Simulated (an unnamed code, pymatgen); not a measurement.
# Powder pattern of Na2Ir

Space group Fm-3m (no. 225), a = 6.7950 Å.

| site | atom | x | y | z |
| --- | --- | --- | --- | --- |
| 4a | Ir | 0 | 0 | 0 |
| 8c | Na | 1/4 | 3/4 | 3/4 |

A made-up structure: cell and coordinates come from a PBEsol relaxation of a made-up starting structure.

Give the powder pattern for neutrons of λ = 1.594 Å (absorption by Ir left out), 2θ from 10° to 90° (lines of intensity 1 or more; no thermal factor).

```
2θ (°)   d (Å)      I       hkl
23.443  3.9231   60.3       111
27.134  3.3975    3.4       200
38.751  2.4024  100.0       220
45.787  2.0488   52.5       311
47.947  1.9615    1.6       222
55.961  1.6987   26.7       400
61.496  1.5589   32.6       331
63.276  1.5194    3.1       420
70.145  1.3870   76.8       422
75.102  1.3077   33.1  511, 333
83.136  1.2012   31.5       440
87.881  1.1486   42.2       531
89.458  1.1325    2.6  442, 600
```

The strongest lines are 220 at 38.75°, 422 at 70.14° and 111 at 23.44°. Calculated with pymatgen: kinematic powder neutron diffraction, constant wavelength, bound coherent scattering lengths of natural elements, Lorentz factor 1/(sin² θ cos θ), nuclear scattering alone.

Intensity goes as |F|² × multiplicity × Lorentz factor, with F = Σ b exp(−B s²) × Σ exp 2πi(hx + ky + lz) over the elements, s = sin θ/λ (b in fm):

| hkl | s (Å⁻¹) | Ir: b·T × phase sum | Na: b·T × phase sum | abs F | m | L | I |
| --- | --- | --- | --- | --- | --- | --- | --- |
| 220 | 0.208 | 10.60 × (4.00) | 3.63 × (8.00) | 71.4 | 12 | 9.6 | 100.0 |
| 200 | 0.147 | 10.60 × (4.00) | 3.63 × (-8.00) | 13.4 | 6 | 18.7 | 3.4 |
| 111 | 0.127 | 10.60 × (4.00) | 3.63 × (0.00) | 42.4 | 8 | 24.7 | 60.3 |

For 220, |F| is 100 % of what all atoms in phase would give; for 200 it is 19 %.

Measured cost of the runs behind these results (Na2Ir), all on 4 threads of Intel Xeon Platinum 8375C at 2.90GHz (Ice Lake), shared host:

| program | run | level | atoms | k-mesh | cutoff | wall time |
| --- | --- | --- | --- | --- | --- | --- |
| pymatgen | neutron powder pattern | – | – | – | – | 1.5 s |
| unnamed code | cell relaxation | PBEsol | 3 | 7×7×7 | 420 eV | 4.9 s |

[Logs are printed without paths, hosts, clocks, repeated set-up lines and the standing remarks that a program may print on its own settings, such as how far it seeks lower states.]

[A formula made up here can match a known compound.]
